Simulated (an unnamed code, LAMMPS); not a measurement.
# Li+ BF4- in gamma-butyrolactone and acetonitrile and diethyl carbonate at 480 K (102 atoms): cheaper and dearer calculations compared, part 4 of 5

One fixed geometry of Li+ BF4- in gamma-butyrolactone and acetonitrile and diethyl carbonate at 480 K (102 atoms) is solved on a ladder of settings. A setting counts as converged where the r.m.s. difference of forces stays under 1 % of the r.m.s. force.

unnamed code; Kohn-Sham DFT, PBE+D4, PAW (set soft_2), plane waves.

The cell: 30 C, 12 O, 50 H, 4 N, 1 B, 4 F and 1 Li. The network of contacts between molecules at the start is that of the classical potential that made the cell. The density was typed from a rule of thumb and may lie off the real one at this temperature. Only the Γ point is sampled in the main run, in a cell whose shortest periodic width is 11 Å.

So far. Step 9 (K-mesh 2×2×2): Forces differ from the reference by 1.3 meV/Å r.m.s., 0.10 % of their size, well within a tolerance of 1 %. It took 94 s and 11 cycles; the reference's time can't be set against it, since the two runs asked for unlike analyses. Step 10 (Functional RPBE+D4): Forces differ from the reference by 94 meV/Å r.m.s., 7.5 % of their size; the pressure by +0.64 GPa and the gap by +0.045 eV.

## 11. Own harder PAW set (1050 eV)

The potentials are swapped, which tests an error that a higher cutoff doesn't remove. Both sets freeze the same number of core electrons. Besides, the cutoff goes from 420 to 1050 eV.

This step: Kohn-Sham DFT, PBE+D4, PAW (dft set), plane waves (unnamed code).

File input.yaml:

```yaml
crystal:
  lattice:
    - [10.91841, 0.0, 0.0]
    - [0.0, 10.91841, 0.0]
    - [0.0, 0.0, 10.91841]
  atoms:
    [... the 102 atom lines of step 3 ...]
kpoints:
  mp_grid: { grid: [1, 1, 1] }
hamiltonian:
  xc: pbe
  dispersion: d4
  pseudopotentials: { kind: paw, source: dft }
scf:
  occupations: { method: fixed }
output:
  forces: true
  stress: true
  populations: true
  dos:
    method: { smearing: { sigma: 0.08 } }
    de: 0.1
    projected: { site_lists: { B: [B], C: [C], F: [F], H: [H], Li: [Li] } }
  eigenvalues: true
```

Started as:

```sh
dft run input.yaml --threads 4 --pin off --max-ram 8192MiB --backend cpu --events-out ev --progress --plain --runs-dir out
```

Numbers of over 12 decimals in the logs are rounded to 6 here.

Log:

```text
[...]
Crystal: 102 atoms, lattice volume = 1301.602 Å³
Basis set: ecut = 1050 eV, 100401 PW (Γ), exchange–correlation on 270×270×270 points (8 copies of the dense FFT grid, shifted against one another)
Bands: 250, of which v1, the nominal top of the filled ones, is band 148 counted from 1 (147 counted from 0)
Symmetry: 1 space group operations
[...]
k-points: 1
[...]
SCF iter   1: F=—  HF=-20387.251311 eV  |F-HF|=—  |Δ(HF+E_count)|=         —  Δρ=2.26e-1  dr2=1.57e3  ethr=3.10e-3  ⟨swp⟩=5.0  Hψ=1058  notcnv=0  defer=98
[...]
SCF iter  16: F=—  HF=-20265.663385 eV  |F-HF|=—  |Δ(HF+E_count)|=   2.37e-7  Δρ=5.02e-6  dr2=2.73e-7  ethr=2.64e-10  ⟨swp⟩=3.0  Hψ=304  notcnv=0  defer=100
SCF iter  17: F=-20265.663385 eV  HF=-20265.663385 eV  |F-HF|=2.71e-8  |Δ(HF+E_count)|=   8.78e-8  Δρ=1.49e-6  dr2=3.39e-8  ethr=3.38e-11  ⟨swp⟩=25.0  Hψ=2862  notcnv=0
SCF 1 converged in 17 iterations: F = -20265.663385 eV  dr2 = 3.39e-8
[...]
SCF converged after 17 iterations
Free energy (F): -20265.663385 eV
[...]
Internal energy: -20265.663385 eV  (E = F + TS)
E sigma→0 (E₀):  -20265.663385 eV
Fermi energy:    -1.922949 eV
[...]
Σ components = -20265.663385   (vs F -20265.663385, Δ=0.00e0)
--- Forces (eV/Å), atoms counted from 1 ---
  atom   1  C      0.67668788     1.93370351     0.40299193
  atom   2  C     -0.41878417    -3.82503335    -1.68796627
  atom   3  O     -1.19661411     2.18803394     0.54205448
  atom   4  C      1.54437384    -0.80071773    -1.64418317
[...]
atom 102  Li    -0.13630538     0.49795679    -0.44298667
  max |Σ_I F_I| component: 1.73e-4 eV/Å
--- Stress (GPa, compression-positive) ---
        1.598622       0.600163       0.017103
        0.600163       2.184417       0.235549
        0.017103       0.235549       2.711884
  P = ⅓ Tr σ = 2.1650 GPa (21.650 kbar)
--- Band table (eV) ---
[...]
--- Löwdin populations: 102 sites ---
  site symbol       q [e]
     0      C      4.4674
     1      C      4.0388
     2      O      6.2838
[...]
101     Li      2.2270
  spilling = 0.013600 (of n_electrons = 296.000000)
```

Elapsed: 62 s, on 4 threads of Arm Neoverse V2, shared host; peak memory 5.2 GiB; 4.1 min of CPU time.

Keys that differ from the reference: hamiltonian.pseudopotentials.kind = "paw" and hamiltonian.pseudopotentials.source = "dft".

Forces differ from the reference by 8.8 meV/Å r.m.s., 0.70 % of their size; the gap by +0.0055 eV. It took 62 s and 17 cycles; the reference's time can't be set against it, since the two runs asked for unlike analyses.

## 12. Functional PBE0+D4

PBE0 mixes in a quarter of exact exchange at all ranges. Besides, the parameters of the dispersion term change with the functional.

This step: Kohn-Sham DFT, PBE0+D4, PAW (set soft_2), plane waves (unnamed code).

input.yaml, as its differences from that of step 11:

```diff
@@ -10,5 +10,4 @@
 hamiltonian:
-  xc: pbe
+  xc: pbe0
   dispersion: d4
-  pseudopotentials: { kind: paw, source: dft }
 scf:
```

Log:

```text
Warning: output.stress: scf.convergence.dr2_threshold = 1e-7 eV (the SCF's general default) is looser than the 1.6e-9 eV advised for a printed stress (1e-10 eV for each atom of the cell: 102, of which 16 are counted). What an SCF threshold leaves in a stress goes as its square root, and in the free energy as the threshold itself, and one threshold admits the most on a small cell: [...]
Warning: output.stress: scf.exx.energy_threshold = 1e-6 eV is looser than the 1.6e-7 eV advised for a stress under a hybrid functional (1e-8 eV for each atom of the cell: 102, of which 16 are counted). Every SCF of the exchange loop can meet its threshold on dr2 while the loop round them stops early: [...]
[...]
davidson cushion auto → on  (no smearing: the cushion is to keep the highest requested band from converging to the state above it; pin scf.eigensolver.cushion to override)
Crystal: 102 atoms, lattice volume = 1301.602 Å³
Basis set: ecut = 420 eV, 25413 PW (Γ), exchange–correlation on 150×150×150 points (8 copies of the dense FFT grid, shifted against one another)
Bands: 250, of which v1, the nominal top of the filled ones, is band 148 counted from 1 (147 counted from 0)
Symmetry: 1 space group operations
[...]
k-points: 1
[...]
SCF iter   1: F=—  HF=-20265.134496 eV  |F-HF|=—  |Δ(HF+E_count)|=         —  Δρ=4.83e-3  dr2=4.32e-1  ethr=1.77e-3  ⟨swp⟩=10.0  Hψ=1399  notcnv=0
[...]
SCF iter   5: F=-20265.046279 eV  HF=-20265.046369 eV  |F-HF|=8.97e-5  |Δ(HF+E_count)|=   2.46e-5  Δρ=2.57e-4  dr2=6.88e-4  ethr=1.76e-6  ⟨swp⟩=4.0  Hψ=684  notcnv=0
SCF 1 stopped early in 5 iterations: F = -20265.046279 eV  dr2 = 6.88e-4
[...]
Exchange kernel: α = 0.2500, full range, Wigner–Seitz truncation, v(0) = 4085.6548 eV·Å³, q-mesh 1×1×1, nearest image of the exchange supercell L = 10.92 Å, pair-density grid 54×54×54, without the augmentation charges, whose exchange is taken in its separable form (sized by the pseudopotential files, 75×75×75 at the most)
Frozen-core exchange: fock
SCF iter   1: F=—  HF=-20267.221194 eV  |F-HF|=—  |Δ(HF+E_count)|=         —  Δρ=6.14e-3  dr2=3.71e-1  ethr=2.33e-6  ⟨swp⟩=10.0  Hψ=1498  notcnv=0
[...]
SCF iter   7: F=—  HF=-20267.207366 eV  |F-HF|=—  |Δ(HF+E_count)|=   4.71e-4  Δρ=7.64e-5  dr2=6.21e-5  ethr=1.39e-8  ⟨swp⟩=2.0  Hψ=1325  notcnv=0
SCF iter   8: F=-20267.207350 eV  HF=-20267.207356 eV  |F-HF|=6.29e-6  |Δ(HF+E_count)|=   1.04e-5  Δρ=3.47e-5  dr2=3.06e-5  ethr=1.39e-8  ⟨swp⟩=3.0  Hψ=646  notcnv=0
SCF 2 stopped early in 8 iterations: F = -20267.207350 eV  dr2 = 3.06e-5
  Residual-converged pass: ⟨swp⟩=4.0  Hψ=602  notcnv=0  max |occ|·‖R‖ = 5.8e-6 eV (tolerance 6.7e-6 eV)  dr2=3.06e-5  dr2_onsite=4.82e-7  max |Δocc| = 0.0e0
[...]
hybrid outer 1: dexx = +1.248e-1 eV, tail = 1.39e-4 eV
[...]
Frozen-core exchange: fock
SCF iter   1: F=—  HF=-20267.207050 eV  |F-HF|=—  |Δ(HF+E_count)|=         —  Δρ=6.34e-5  dr2=4.65e-5  ethr=2.36e-7  ⟨swp⟩=8.0  Hψ=663  notcnv=0
[...]
SCF iter   6: F=—  HF=-20267.207042 eV  |F-HF|=—  |Δ(HF+E_count)|=   1.73e-7  Δρ=2.11e-6  dr2=4.91e-8  ethr=4.45e-12 (applied; sched 3.55e-12)  ⟨swp⟩=12.0  Hψ=976  notcnv=0
SCF iter   7: F=-20267.207042 eV  HF=-20267.207042 eV  |F-HF|=1.44e-9  |Δ(HF+E_count)|=   1.21e-8  Δρ=4.57e-7  dr2=3.11e-9  ethr=7.68e-12 (applied; sched 3.55e-12)  ⟨swp⟩=4.0  Hψ=705  notcnv=0
SCF 3 converged in 7 iterations: F = -20267.207042 eV  dr2 = 3.11e-9
[...]
hybrid outer 2: dexx = +5.085e-6 eV, tail = 2.48e-8 eV, Δε = 1.91e-3 eV (about 2.98e-5 eV left of the loop's levels), ΔF = 1.73e-2 eV/Å (tail 1.20e-3)
[...]
Frozen-core exchange: fock
SCF iter   1: F=—  HF=-20267.207042 eV  |F-HF|=—  |Δ(HF+E_count)|=         —  Δρ=8.21e-7  dr2=3.46e-9  ethr=4.19e-11  ⟨swp⟩=12.0  Hψ=752  notcnv=0
SCF iter   2: F=-20267.207042 eV  HF=-20267.207042 eV  |F-HF|=3.64e-10  |Δ(HF+E_count)|=  9.53e-10  Δρ=2.80e-7  dr2=7.75e-10  ethr=6.01e-12 (applied; sched 1.10e-12)  ⟨swp⟩=3.0  Hψ=552  notcnv=0
SCF 4 converged in 2 iterations: F = -20267.207042 eV  dr2 = 7.75e-10
[...]
hybrid SCF converged: 3 outer / 17 inner (+5 warm-up), last move |dexx| = 1.13e-9 eV, tail = 1.62e-9 eV
Stability not checked: this state was not tested for a lower state beside it, because the functional holds exact exchange (a hybrid, or Hartree-Fock), whose exchange loop this test does not read (fock_operator; see scf.lower_state_search)
Free energy (F): -20267.207042 eV
Frozen-core exchange: fock
[...]
Internal energy: -20267.207042 eV  (E = F + TS)
E sigma→0 (E₀):  -20267.207042 eV
Fermi energy:    -3.613023 eV
[...]
Σ components = -20267.207042   (vs F -20267.207042, Δ=-3.64e-12)
--- Forces (eV/Å), atoms counted from 1 ---
  atom   1  C      0.68482660     2.08800009     0.47955933
  atom   2  C     -0.46809003    -3.92785851    -2.02965218
  atom   3  O     -0.87881311     2.98847328     1.05872716
  atom   4  C      1.94385744    -0.82003926    -1.84924839
[...]
atom 102  Li    -0.10797707     0.48351838    -0.49229467
  max |Σ_I F_I| component: 6.42e-5 eV/Å
--- Stress (GPa, compression-positive) ---
       -0.752670       0.382428      -0.049971
        0.382425       0.170909       0.505593
       -0.049974       0.505597       0.229130
  P = ⅓ Tr σ = -0.1175 GPa (-1.175 kbar)
--- Band table (eV) ---
[...]
--- Löwdin populations: 102 sites ---
  site symbol       q [e]
     0      C      4.4800
     1      C      4.0439
     2      O      6.2985
[...]
101     Li      2.2164
  spilling = 0.013797 (of n_electrons = 296.000000)
```

Wall time 2.6 min (4 threads); peak memory 2.8 GiB; 9.8 min of CPU time.

The program notes that the exchange threshold is loose for the stress and the SCF threshold is loose for the stress.

Forces differ from the reference by 353 meV/Å r.m.s., 28 % of their size; the pressure by -2.3 GPa and the gap by +2.8 eV. It took 2.6 min and 22 cycles; the reference's time can't be set against it, since the two runs asked for unlike analyses.

Runs without a result: support functions high (refused); support functions high (refused).

## 13. Cost against change

Each row is set against the plane-wave reference (Kohn-Sham DFT, PBE+D4, PAW (set soft_2), plane waves; r.m.s. force component 1.25 eV/Å). Energies are set beside the reference only for runs with its functional, potentials and electron count. The program adds a Pulay correction for the finite basis to its stress, so pressure follows the cutoff otherwise than in a code without one. Times are for 4 threads of Arm Neoverse V2, shared host. The reference's time includes grids, which some other runs skip.

```csv
run,"Δ force, r.m.s. (meV/Å)",share of r.m.s. force (%),Δ energy (meV/atom),Δ pressure (GPa),Δ gap (eV),cycles,time,host memory (GiB)
reference,-,-,-,-,-,11,14 s,1.4
dispersion D3(BJ),4.19,0.334,-,-0.0283,0,11,12 s,1.4
cutoff 600 eV,5.37,0.429,-3.44,-0.0202,1.0e-4,11,19 s,2.1
"charge -1 (smearing 0.025 eV, spin polarised)",162,12.9,-,-,-,33,48 s,2.1
k-mesh 2×2×2,1.28,0.102,-0.0357,0.0012,-0.0031,11,94 s,6.2
functional RPBE+D4,94.1,7.52,-,0.635,0.0446,11,13 s,1.4
own harder PAW set (1050 eV),8.80,0.703,-,0.0028,0.0055,17,62 s,5.2
functional PBE0+D4,353,28.2,-,-2.28,2.77,22,2.6 min,2.8
```

## 14. The reference in detail

With the settings judged, the reference run is read for its physics.

Neighbours are counted within 1.34 Å (H-C), 1.85 Å (C-C), 1.73 Å (C-O), 1.62 Å (C-N), 2.27 Å (O-Li), 1.72 Å (F-B), 2.43 Å (F-Li), 2.43 Å (N-Li).

Length of the force by element and coordination:

```csv
element,coordination,atoms,mean length of the force (eV/Å),spread,least,most
B,all,1,2.31,0,2.31,2.31
C,all,30,2.60,1.17,0.780,5.13
C,2,4,4.09,1.31,1.85,5.13
C,3,5,2.51,1.08,0.780,4.02
C,4,21,2.34,0.929,0.833,4.35
F,all,4,2.34,1.08,1.28,3.92
F,1,3,2.20,1.22,1.28,3.92
F,2,1,2.76,0,2.76,2.76
H,all,50,1.28,0.692,0.253,3.45
Li,all,1,0.678,0,0.678,0.678
N,all,4,3.72,1.32,1.60,5.23
N,1,3,4.43,0.580,3.89,5.23
N,2,1,1.60,0,1.60,1.60
O,all,12,1.52,0.768,0.329,2.90
O,1,3,1.63,0.902,0.964,2.90
O,2,9,1.48,0.715,0.329,2.55
```

Löwdin charges by element and coordination (they lack the spilled electrons, 0.039 e an atom on average):

```csv
element,coordination,atoms,mean charge (e),spread,least,most
B,all,1,0.893,0,0.893,0.893
C,all,30,-0.0631,0.390,-0.520,0.704
C,2,4,0.243,0.0299,0.218,0.294
C,3,5,0.633,0.052,0.581,0.704
C,4,21,-0.287,0.181,-0.520,-0.0321
F,all,4,-0.393,0.0176,-0.411,-0.371
F,1,3,-0.387,0.0166,-0.410,-0.371
F,2,1,-0.411,0,-0.411,-0.411
H,all,50,0.214,0.0289,0.163,0.270
Li,all,1,0.773,0,0.773,0.773
N,all,4,-0.221,0.0247,-0.261,-0.199
N,1,3,-0.207,0.01,-0.222,-0.199
N,2,1,-0.261,0,-0.261,-0.261
O,all,12,-0.335,0.0726,-0.453,-0.244
O,1,3,-0.415,0.0351,-0.453,-0.369
O,2,9,-0.308,0.061,-0.437,-0.244
```

Density of states as counts of states in windows of 1 eV (from the Fermi level), total and the larger projections:

```csv
from (eV),to (eV),total,C p,H s,F p,C s
-14,-13,10.4,1.8,2.1,0.0,5.2
-13,-12,11.7,1.8,2.5,0.0,5.8
-12,-11,2.1,0.3,0.4,0.0,1.0
-11,-10,2.5,0.4,0.5,0.0,0.9
-10,-9,6.0,1.8,1.1,0.0,1.7
-9,-8,9.2,2.5,1.9,0.0,2.4
-8,-7,9.8,3.7,1.6,0.0,1.2
-7,-6,26.0,12.1,3.6,1.5,1.5
-6,-5,25.4,11.0,4.3,1.8,0.7
-5,-4,31.5,14.9,5.3,3.0,0.3
-4,-3,17.7,7.5,2.6,0.4,0.2
-3,-2,49.9,18.2,6.9,6.2,0.3
-2,-1,25.6,7.3,4.3,3.6,0.1
-1,0,21.1,2.7,1.3,5.6,0.1
0,1,1.4,0.1,0.0,0.0,0.0
1,4,0.0,0.0,0.0,0.0,0.0
4,5,5.9,2.3,1.1,0.0,0.4
```

With fixed occupations the program's Fermi level is the highest filled level; weight inside the gap is the broadening of levels at its edges.

Between -26 and -14 eV lie 44 more states.

Not all projections were asked for or kept, so they needn't add up to the total.

The levels nearest the highest filled one (over half full), pooled over k-points and spins:

```csv
level less the highest filled one (eV),occupation
-0.674,2
-0.563,2
-0.456,2
-0.414,2
-0.285,2
0,2
4.19,0
4.74,0
4.89,0
5.05,0
5.25,0
5.30,0
```

Electrostatic potential energy in the ac plane at fractional y = 0.245, with atoms of O and C and H and B and F within 0.2 Å of it. With pseudopotentials it is smooth inside the atoms' cores, unlike the true potential.

Ten even steps from '0' (-42 eV) to '9' (6 eV), each cell a mean:
```
9999999998644126999999999600179
9999999996100589999999999832489
9999999997201689999999999998999
9999999998762138999999999999999
9999999999971006999999999999999
9999999999996358999988889999999
9999999999999999999732489999999
9999999999999999998400178999999
9999999999999999998731466754699
9999999999999999999987621410279
8999999999999999999998744653578
8999999999999999999997578887536
8999999999999999999998789997436
9999999999999999999999999994005
9999999999999888999999999992004
9999999999999755689999999997448
9999999999999710168999999999999
9999999999998720123899999999999
9999999999998776745899999999999
9999999999999899999999999999878
8999999999999999999999999998536
8999999999999999999999999984005
8886899999998547999999999984116
8986899999985003999999999841368
```
Columns run along a (10.9 Å; values clipped at the 3rd and 97th percentile), rows up along c (10.9 Å). Atoms in or near the plane, at fractional coordinates: O at (0.87, 0.97), C at (0.68, 0.68), O at (0.92, 0.39), H at (0.57, 0.25), B at (0.36, 0.91), F at (0.43, 0.81), F at (0.45, 0.01).

(Part 4 of 5 ends here.)

[Logs are printed without paths, hosts, clocks, repeated set-up lines and the standing remarks that a program may print on its own settings, such as how far it seeks lower states.]

[Hosts, paths, dates, database ids (printed as entryN), source tags and the programs' standing remarks are cut or masked in the printed files.]
